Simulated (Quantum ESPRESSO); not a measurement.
**MnS: which magnetic order is lowest**

Does MnS prefer parallel or opposed moments?

Program: Quantum ESPRESSO 7.5. Level of theory: LDA with U = 5 eV on Mn d (ortho-atomic projectors); plane waves with GBRV 1.5 LDA potentials, no spin-orbit coupling. Results are calculated unless marked as measured.

### Step 1. The starting structure

The structure is trigonal, space group R-3m (No. 166). The conventional cell has a = 3.660 Å, b = 3.660 Å, c = 8.913 Å, α = 90.00°, β = 90.00°, γ = 120.00°. Nearest to Mn lie 6 S at 2.58 Å. Nearest to S lie 6 Mn at 2.58 Å. Farther neighbours and most contacts between anions are not listed.

As a file:

```cif
data_structure
_symmetry_space_group_name_H-M 'R-3m:H'
_symmetry_Int_Tables_number 166
_cell_length_a 3.6600
_cell_length_b 3.6600
_cell_length_c 8.9128
_cell_angle_alpha 90.000
_cell_angle_beta 90.000
_cell_angle_gamma 120.000
_cell_volume 103.40
loop_
_atom_site_label
_atom_site_type_symbol
_atom_site_symmetry_multiplicity
_atom_site_Wyckoff_symbol
_atom_site_fract_x
_atom_site_fract_y
_atom_site_fract_z
_atom_site_occupancy
Mn1 Mn 3 a 0.00000 0.00000 0.00000 1
S1 S 3 b 0.33333 0.66667 0.16667 1
```

The cell comes from Materials Project 2023-11-01, a database of computed structures, and need not be the stable phase.

### Step 2. Run 1 (ferro ++)

The signs are those of the starting moments on the seeded atoms, the atoms that are given a moment.

pw.in reads:

```
&CONTROL
  calculation = 'scf'
  prefix = 'pwscf'
  outdir = './tmp'
  pseudo_dir = './pseudo'
  disk_io = 'nowf'
  tprnfor = .true.
  tstress = .true.
/
&SYSTEM
  ibrav = 0
  celldm(1) = 8
  nat = 4
  ntyp = 2
  ecutwfc = 40
  ecutrho = 280
  nbnd = 34
  occupations = 'smearing'
  smearing = 'fd'
  degauss = 0.00734986
  nspin = 2
  starting_magnetization(1) = 0.3
  starting_magnetization(2) = 0
/
&ELECTRONS
  conv_thr = 8d-09
  electron_maxstep = 150
  mixing_beta = 0.3
/
ATOMIC_SPECIES
Mn     54.9380 mn_lda_v1.5.uspp.F.UPF
S      32.0600 s_lda_v1.4.uspp.F.UPF
CELL_PARAMETERS alat
   0.4322739093812    0.2495734579625    1.4035564157612
  -0.4322739093812    0.2495734579625    1.4035564157612
   0.0000000000000   -0.4991469159013    1.4035564157612
ATOMIC_POSITIONS crystal
Mn      0.0000000000    0.0000000000    0.0000000000
Mn      0.5000000000    0.5000000000    0.5000000000
S       0.7499995500    0.7499995500    0.7499995500
S       0.2500004500    0.2500004500    0.2500004500
K_POINTS automatic
8 8 8 0 0 0
HUBBARD {ortho-atomic}
U Mn-3d 5.0000
```

The run is started by

```
$ OMP_NUM_THREADS=1 mpirun -n 2 pw.x -nk 2 -in pw.in > pw.out
```

The program printed:

```text
Program PWSCF v.7.5 starts

     Found identity + (  0.5000  0.5000 -0.5000) symmetry
     This is a supercell, fractional translations are disabled
     Message from routine setup:
     using ibrav=0 with symmetry is DISCOURAGED, use correct ibrav instead

     K-points division:     npool     =       2
     Subspace diagonalization in iterative solution of the eigenvalue problem:

     G-vector sticks info
     --------------------
     sticks:   dense  smooth     PW     G-vecs:    dense   smooth      PW
     Sum        1759     989    321                36767    15789    2959

     Using Slab Decomposition

     bravais-lattice index     =            0
     lattice parameter (alat)  =       8.0000  a.u.
     unit-cell volume          =     465.1666 (a.u.)^3
     number of atoms/cell      =            4
     number of atomic types    =            2
     number of electrons       =        42.00
     number of Kohn-Sham states=           34
     kinetic-energy cutoff     =      40.0000  Ry
     charge density cutoff     =     280.0000  Ry
     scf convergence threshold =      8.0E-09
     mixing beta               =       0.3000
     number of iterations used =            8  plain     mixing
     Exchange-correlation=  SLA  PZ   NOGX NOGC
                           (   1   1   0   0   0   0   0)
     Hubbard projectors: ortho-atomic
     Hubbard parameters of DFT+U (Dudarev formulation) in eV:
     U(Mn-3d) =  5.0000

     Internal variables: lda_plus_u =T, lda_plus_u_kind = 0

     Internal variables: orbital_resolved =F, hub_pot_fix =F, apply_U = F

     celldm(1)=   8.000000  celldm(2)=   0.000000  celldm(3)=   0.000000
     celldm(4)=   0.000000  celldm(5)=   0.000000  celldm(6)=   0.000000

     crystal axes: (cart. coord. in units of alat)
               a(1) = (   0.432274   0.249573   1.403556 )
               a(2) = (  -0.432274   0.249573   1.403556 )
               a(3) = (   0.000000  -0.499147   1.403556 )

     reciprocal axes: (cart. coord. in units 2 pi/alat)
               b(1) = (  1.156674  0.667806  0.237492 )
               b(2) = ( -1.156674  0.667806  0.237492 )
               b(3) = (  0.000000 -1.335612  0.237492 )

     PseudoPot. # 1 for Mn read from file:
     mn_lda_v1.5.uspp.F.UPF
     Pseudo is Ultrasoft + core correction, Zval = 15.0
     Generated by new atomic code, or converted to UPF format
     Using radial grid of  859 points,  6 beta functions with:
                l(1) =   0
                l(2) =   0
                l(3) =   1
                l(4) =   1
                l(5) =   2
                l(6) =   2
     Q(r) pseudized with  8 coefficients,  rinner =    0.950   0.950   0.950
                                                       0.950   0.950

     PseudoPot. # 2 for S  read from file:
     s_lda_v1.4.uspp.F.UPF
     Pseudo is Ultrasoft + core correction, Zval =  6.0
     Generated by new atomic code, or converted to UPF format
     Using radial grid of  907 points,  6 beta functions with:
                l(1) =   0
                l(2) =   0
                l(3) =   1
                l(4) =   1
                l(5) =   2
                l(6) =   2
     Q(r) pseudized with  8 coefficients,  rinner =    1.300   1.300   1.300
                                                       1.300   1.300

     atomic species   valence    mass     pseudopotential
     Mn               15.00    54.93800     Mn( 1.00)
     S                 6.00    32.06000     S ( 1.00)

     Starting magnetic structure
     atomic species   magnetization
     Mn              0.300
     S               0.000

     12 Sym. Ops., with inversion, found

   Cartesian axes

     site n.     atom                  positions (alat units)
         1        Mn     tau(   1) = (   0.0000000   0.0000000   0.0000000  )
         2        Mn     tau(   2) = (   0.0000000   0.0000000   2.1053346  )
         3        S      tau(   3) = (  -0.0000000   0.0000000   3.1580000  )
         4        S      tau(   4) = (   0.0000000   0.0000000   1.0526692  )

     number of k points=    65  Fermi-Dirac smearing, width (Ry)=  0.0073
                       cart. coord. in units 2pi/alat
        k(    1) = (   0.0000000   0.0000000   0.0000000), wk =   0.0019531
        k(    2) = (   0.0000000  -0.1669515   0.0296865), wk =   0.0117188
        k(    3) = (   0.0000000  -0.3339030   0.0593730), wk =   0.0117188
        k(    4) = (   0.0000000  -0.5008545   0.0890595), wk =   0.0117188
        k(    5) = (   0.0000000   0.6678061  -0.1187460), wk =   0.0058594
        [... 60 further k-points ...]

     Dense  grid:    36767 G-vectors     FFT dimensions: (  64,  64,  64)

     Smooth grid:    15789 G-vectors     FFT dimensions: (  48,  48,  48)

     Check: negative core charge=   -0.000038
     Generating pointlists ...
     new r_m :   0.2517 (alat units)  2.0135 (a.u.) for type    1
     new r_m :   0.2517 (alat units)  2.0135 (a.u.) for type    2

     Initial potential from superposition of free atoms

     starting charge      40.9998, renormalised to      42.0000

     STARTING HUBBARD OCCUPATIONS:

     =================== HUBBARD OCCUPATIONS ===================
     ------------------------ ATOM    1 ------------------------
     Tr[ns(  1)] (up, down, total) =   5.00000  0.00000  5.00000
     Atomic magnetic moment for atom   1 =   5.00000
     [... lines left out ...]
     ------------------------ ATOM    2 ------------------------
     Tr[ns(  2)] (up, down, total) =   5.00000  0.00000  5.00000
     Atomic magnetic moment for atom   2 =   5.00000
     [... lines left out ...]
     Number of occupied Hubbard levels =   10.0000

     Atomic wfc used for Hubbard projectors are orthogonalized

     Starting wfcs are   34 randomized atomic wfcs

     Self-consistent Calculation

     iteration #  1     ecut=    40.00 Ry     beta= 0.30
     Davidson diagonalization with overlap
     ethr =  1.00E-02,  avg # of iterations =  4.7

     =================== HUBBARD OCCUPATIONS ===================
     ------------------------ ATOM    1 ------------------------
     Tr[ns(  1)] (up, down, total) =   4.87788  0.14106  5.01894
     Atomic magnetic moment for atom   1 =   4.73682
     [... lines left out ...]
     ------------------------ ATOM    2 ------------------------
     Tr[ns(  2)] (up, down, total) =   4.87787  0.14106  5.01893
     Atomic magnetic moment for atom   2 =   4.73680
     [... lines left out ...]
     Number of occupied Hubbard levels =   10.0379

     total energy              =    -470.32453442 Ry
     estimated scf accuracy    <       0.90451543 Ry

     total magnetization       =    10.00 Bohr mag/cell
     absolute magnetization    =    10.00 Bohr mag/cell

     iteration #  2     ecut=    40.00 Ry     beta= 0.30
     Davidson diagonalization with overlap
     ethr =  2.15E-03,  avg # of iterations =  1.9

     total energy              =    -470.46198850 Ry
     estimated scf accuracy    <       0.05244373 Ry

     total magnetization       =    10.00 Bohr mag/cell
     absolute magnetization    =    10.00 Bohr mag/cell

     iteration #  3     ecut=    40.00 Ry     beta= 0.30
     Davidson diagonalization with overlap
     ethr =  1.25E-04,  avg # of iterations =  4.1

     negative rho (up, down):  0.000E+00 3.093E-04

     total energy              =    -470.47544817 Ry
     estimated scf accuracy    <       0.01779369 Ry

     total magnetization       =    10.00 Bohr mag/cell
     absolute magnetization    =    10.00 Bohr mag/cell

     [... further iterations left out ...]

     iteration #  7     ecut=    40.00 Ry     beta= 0.30
     Davidson diagonalization with overlap
     ethr =  1.67E-07,  avg # of iterations =  1.8

     negative rho (up, down):  0.000E+00 3.659E-04

     total energy              =    -470.47664918 Ry
     estimated scf accuracy    <       0.00001668 Ry

     total magnetization       =    10.00 Bohr mag/cell
     absolute magnetization    =    10.00 Bohr mag/cell

     iteration #  8     ecut=    40.00 Ry     beta= 0.30
     Davidson diagonalization with overlap
     ethr =  3.97E-08,  avg # of iterations =  2.3

     negative rho (up, down):  0.000E+00 3.658E-04

     total energy              =    -470.47665432 Ry
     estimated scf accuracy    <       0.00000033 Ry

     total magnetization       =    10.00 Bohr mag/cell
     absolute magnetization    =    10.00 Bohr mag/cell

     iteration #  9     ecut=    40.00 Ry     beta= 0.30
     Davidson diagonalization with overlap
     ethr =  7.96E-10,  avg # of iterations =  4.5

     negative rho (up, down):  0.000E+00 3.657E-04

     total energy              =    -470.47665440 Ry
     estimated scf accuracy    <       0.00000035 Ry

     total magnetization       =    10.00 Bohr mag/cell
     absolute magnetization    =    10.00 Bohr mag/cell

     iteration # 10     ecut=    40.00 Ry     beta= 0.30
     Davidson diagonalization with overlap
     ethr =  7.96E-10,  avg # of iterations =  2.0

     negative rho (up, down):  0.000E+00 3.655E-04

     Magnetic moment per site  (integrated on atomic sphere of radius R)
     atom   1 (R=0.252)  charge= 13.1394  magn=  4.4780
     atom   2 (R=0.252)  charge= 13.1394  magn=  4.4780
     atom   3 (R=0.252)  charge=  4.6580  magn=  0.1254
     atom   4 (R=0.252)  charge=  4.6580  magn=  0.1254

     End of self-consistent calculation

     =================== HUBBARD OCCUPATIONS ===================
     ------------------------ ATOM    1 ------------------------
     Tr[ns(  1)] (up, down, total) =   4.97085  0.26683  5.23767
     Atomic magnetic moment for atom   1 =   4.70402
     [... lines left out ...]
     ------------------------ ATOM    2 ------------------------
     Tr[ns(  2)] (up, down, total) =   4.97085  0.26682  5.23767
     Atomic magnetic moment for atom   2 =   4.70402
     [... lines left out ...]
     Number of occupied Hubbard levels =   10.4753

     Number of k-points >= 100: set verbosity='high' to print the bands.

     the Fermi energy is    10.7469 ev

!    total energy              =    -470.47665446 Ry
     estimated scf accuracy    <          4.9E-09 Ry
     smearing contrib. (-TS)   =      -0.00004785 Ry
     internal energy E=F+TS    =    -470.47660660 Ry

     The total energy is F=E-TS. E is the sum of the following terms:
     one-electron contribution =    -261.80453632 Ry
     hartree contribution      =     146.29137229 Ry
     xc contribution           =     -69.71723538 Ry
     ewald contribution        =    -285.34691168 Ry
     Hubbard energy            =       0.10070449 Ry

     total magnetization       =    10.00 Bohr mag/cell
     absolute magnetization    =    10.00 Bohr mag/cell

     convergence has been achieved in  10 iterations

     negative rho (up, down):  0.000E+00 3.655E-04

     Forces acting on atoms (cartesian axes, Ry/au):

     atom    1 type  1   force =    -0.00000000   -0.00000000    0.00000000
     atom    2 type  1   force =     0.00000000    0.00000000    0.00000000
     atom    3 type  2   force =     0.00000000    0.00000000    0.00000380
     atom    4 type  2   force =    -0.00000000   -0.00000000   -0.00000380

     Total force =     0.000005     Total SCF correction =     0.000003
     SCF correction compared to forces is large: reduce conv_thr to get better values

     Computing stress (Cartesian axis) and pressure

     negative rho (up, down):  0.000E+00 3.655E-04
          total   stress  (Ry/bohr**3)                   (kbar)     P=       12.13
   0.00007046  -0.00000000   0.00000000           10.37       -0.00        0.00
  -0.00000000   0.00007046  -0.00000000           -0.00       10.37       -0.00
   0.00000000  -0.00000000   0.00010648            0.00       -0.00       15.66

=------------------------------------------------------------------------------=
   JOB DONE.
=------------------------------------------------------------------------------=
```

Wall time 3.3 min (2 MPI ranks of Arm Neoverse V1, shared host); peak memory 0.43 GiB.

Spin moment in the atom's sphere by atom:

```tsv
atom	spin moment in the atom's sphere (μB)
Mn1	4.48
Mn2	4.48
S3	0.13
S4	0.13
```

Numbers from this step:

- smearing term TS: 6.51e-4 eV
- pressure: 1.213 GPa
- magnetization: 9.999 μB
- absolute magnetization: 9.999 μB
- final state: ferromagnetic

Spin density in the ac plane at fractional y = 0.000, with atoms of Mn within 0.2 Å of it.

Ten even steps from '_' (0.0 e/Å³) to '@' (6.5 e/Å³), each cell a mean:
```
@@%%::____________________________--
--**==..____________________________
__..::..____________________________
____________________________________
____________________________________
____________________________________
____________________________________
____________________________________
____________________________________
____________________________________
____________________________________
____________________________________
____________________________________
____________________________________
______________________________....__
______________________________::==::
--____________________________..**%%
@@--____________________________--@@
```
Columns run along a (6.3 Å), rows up along c (6.3 Å). Atoms in or near the plane, at fractional coordinates: Mn at (0.00, 0.00).

Valence density in the ac plane at fractional y = 0.000, with atoms of Mn within 0.2 Å of it. It is the smooth field of the valence electrons, not physical close to the nuclei.

Values in e/Å³, 10 rows by 16 columns, each cell a mean:
```
12 16  5  1  0  0  0  0  0  0  0  0  0  0  0  4
 1  3  4  1  0  0  0  0  0  0  0  0  0  0  0  0
 0  0  0  1  0  0  0  0  1  1  1  0  0  0  0  0
 0  0  0  0  0  0  0  0  0  1  1  1  0  0  0  0
 0  0  0  1  1  0  0  0  0  0  1  1  1  0  0  0
 0  0  0  0  1  1  1  0  0  0  0  0  0  0  0  0
 0  0  0  0  0  1  1  1  0  0  0  0  0  0  0  0
 0  0  0  0  0  0  1  1  1  0  0  0  1  1  1  0
 1  0  0  0  0  0  0  0  0  0  0  0  1  3  8  6
12  4  0  0  0  0  0  0  0  0  0  0  0  1  8 17
```
Columns run along a (6.3 Å), rows up along c (6.3 Å). Atoms in or near the plane, at fractional coordinates: Mn at (0.00, 0.00).

[end of part 1 of 2]

[Logs and program files are shortened in this print: banners, set-up blocks, solver, clock and traceback lines can be left out without a mark of their own.]

[Logs are printed without paths, hosts, clocks, repeated set-up lines and the standing remarks that a program may print on its own settings, such as how far it seeks lower states.]

[Hosts, paths, dates, database ids (printed as entryN), source tags and the programs' standing remarks are cut or masked in the printed files.]

[Where a cell is said to come from a database of computed structures, the database is the Materials Project.]
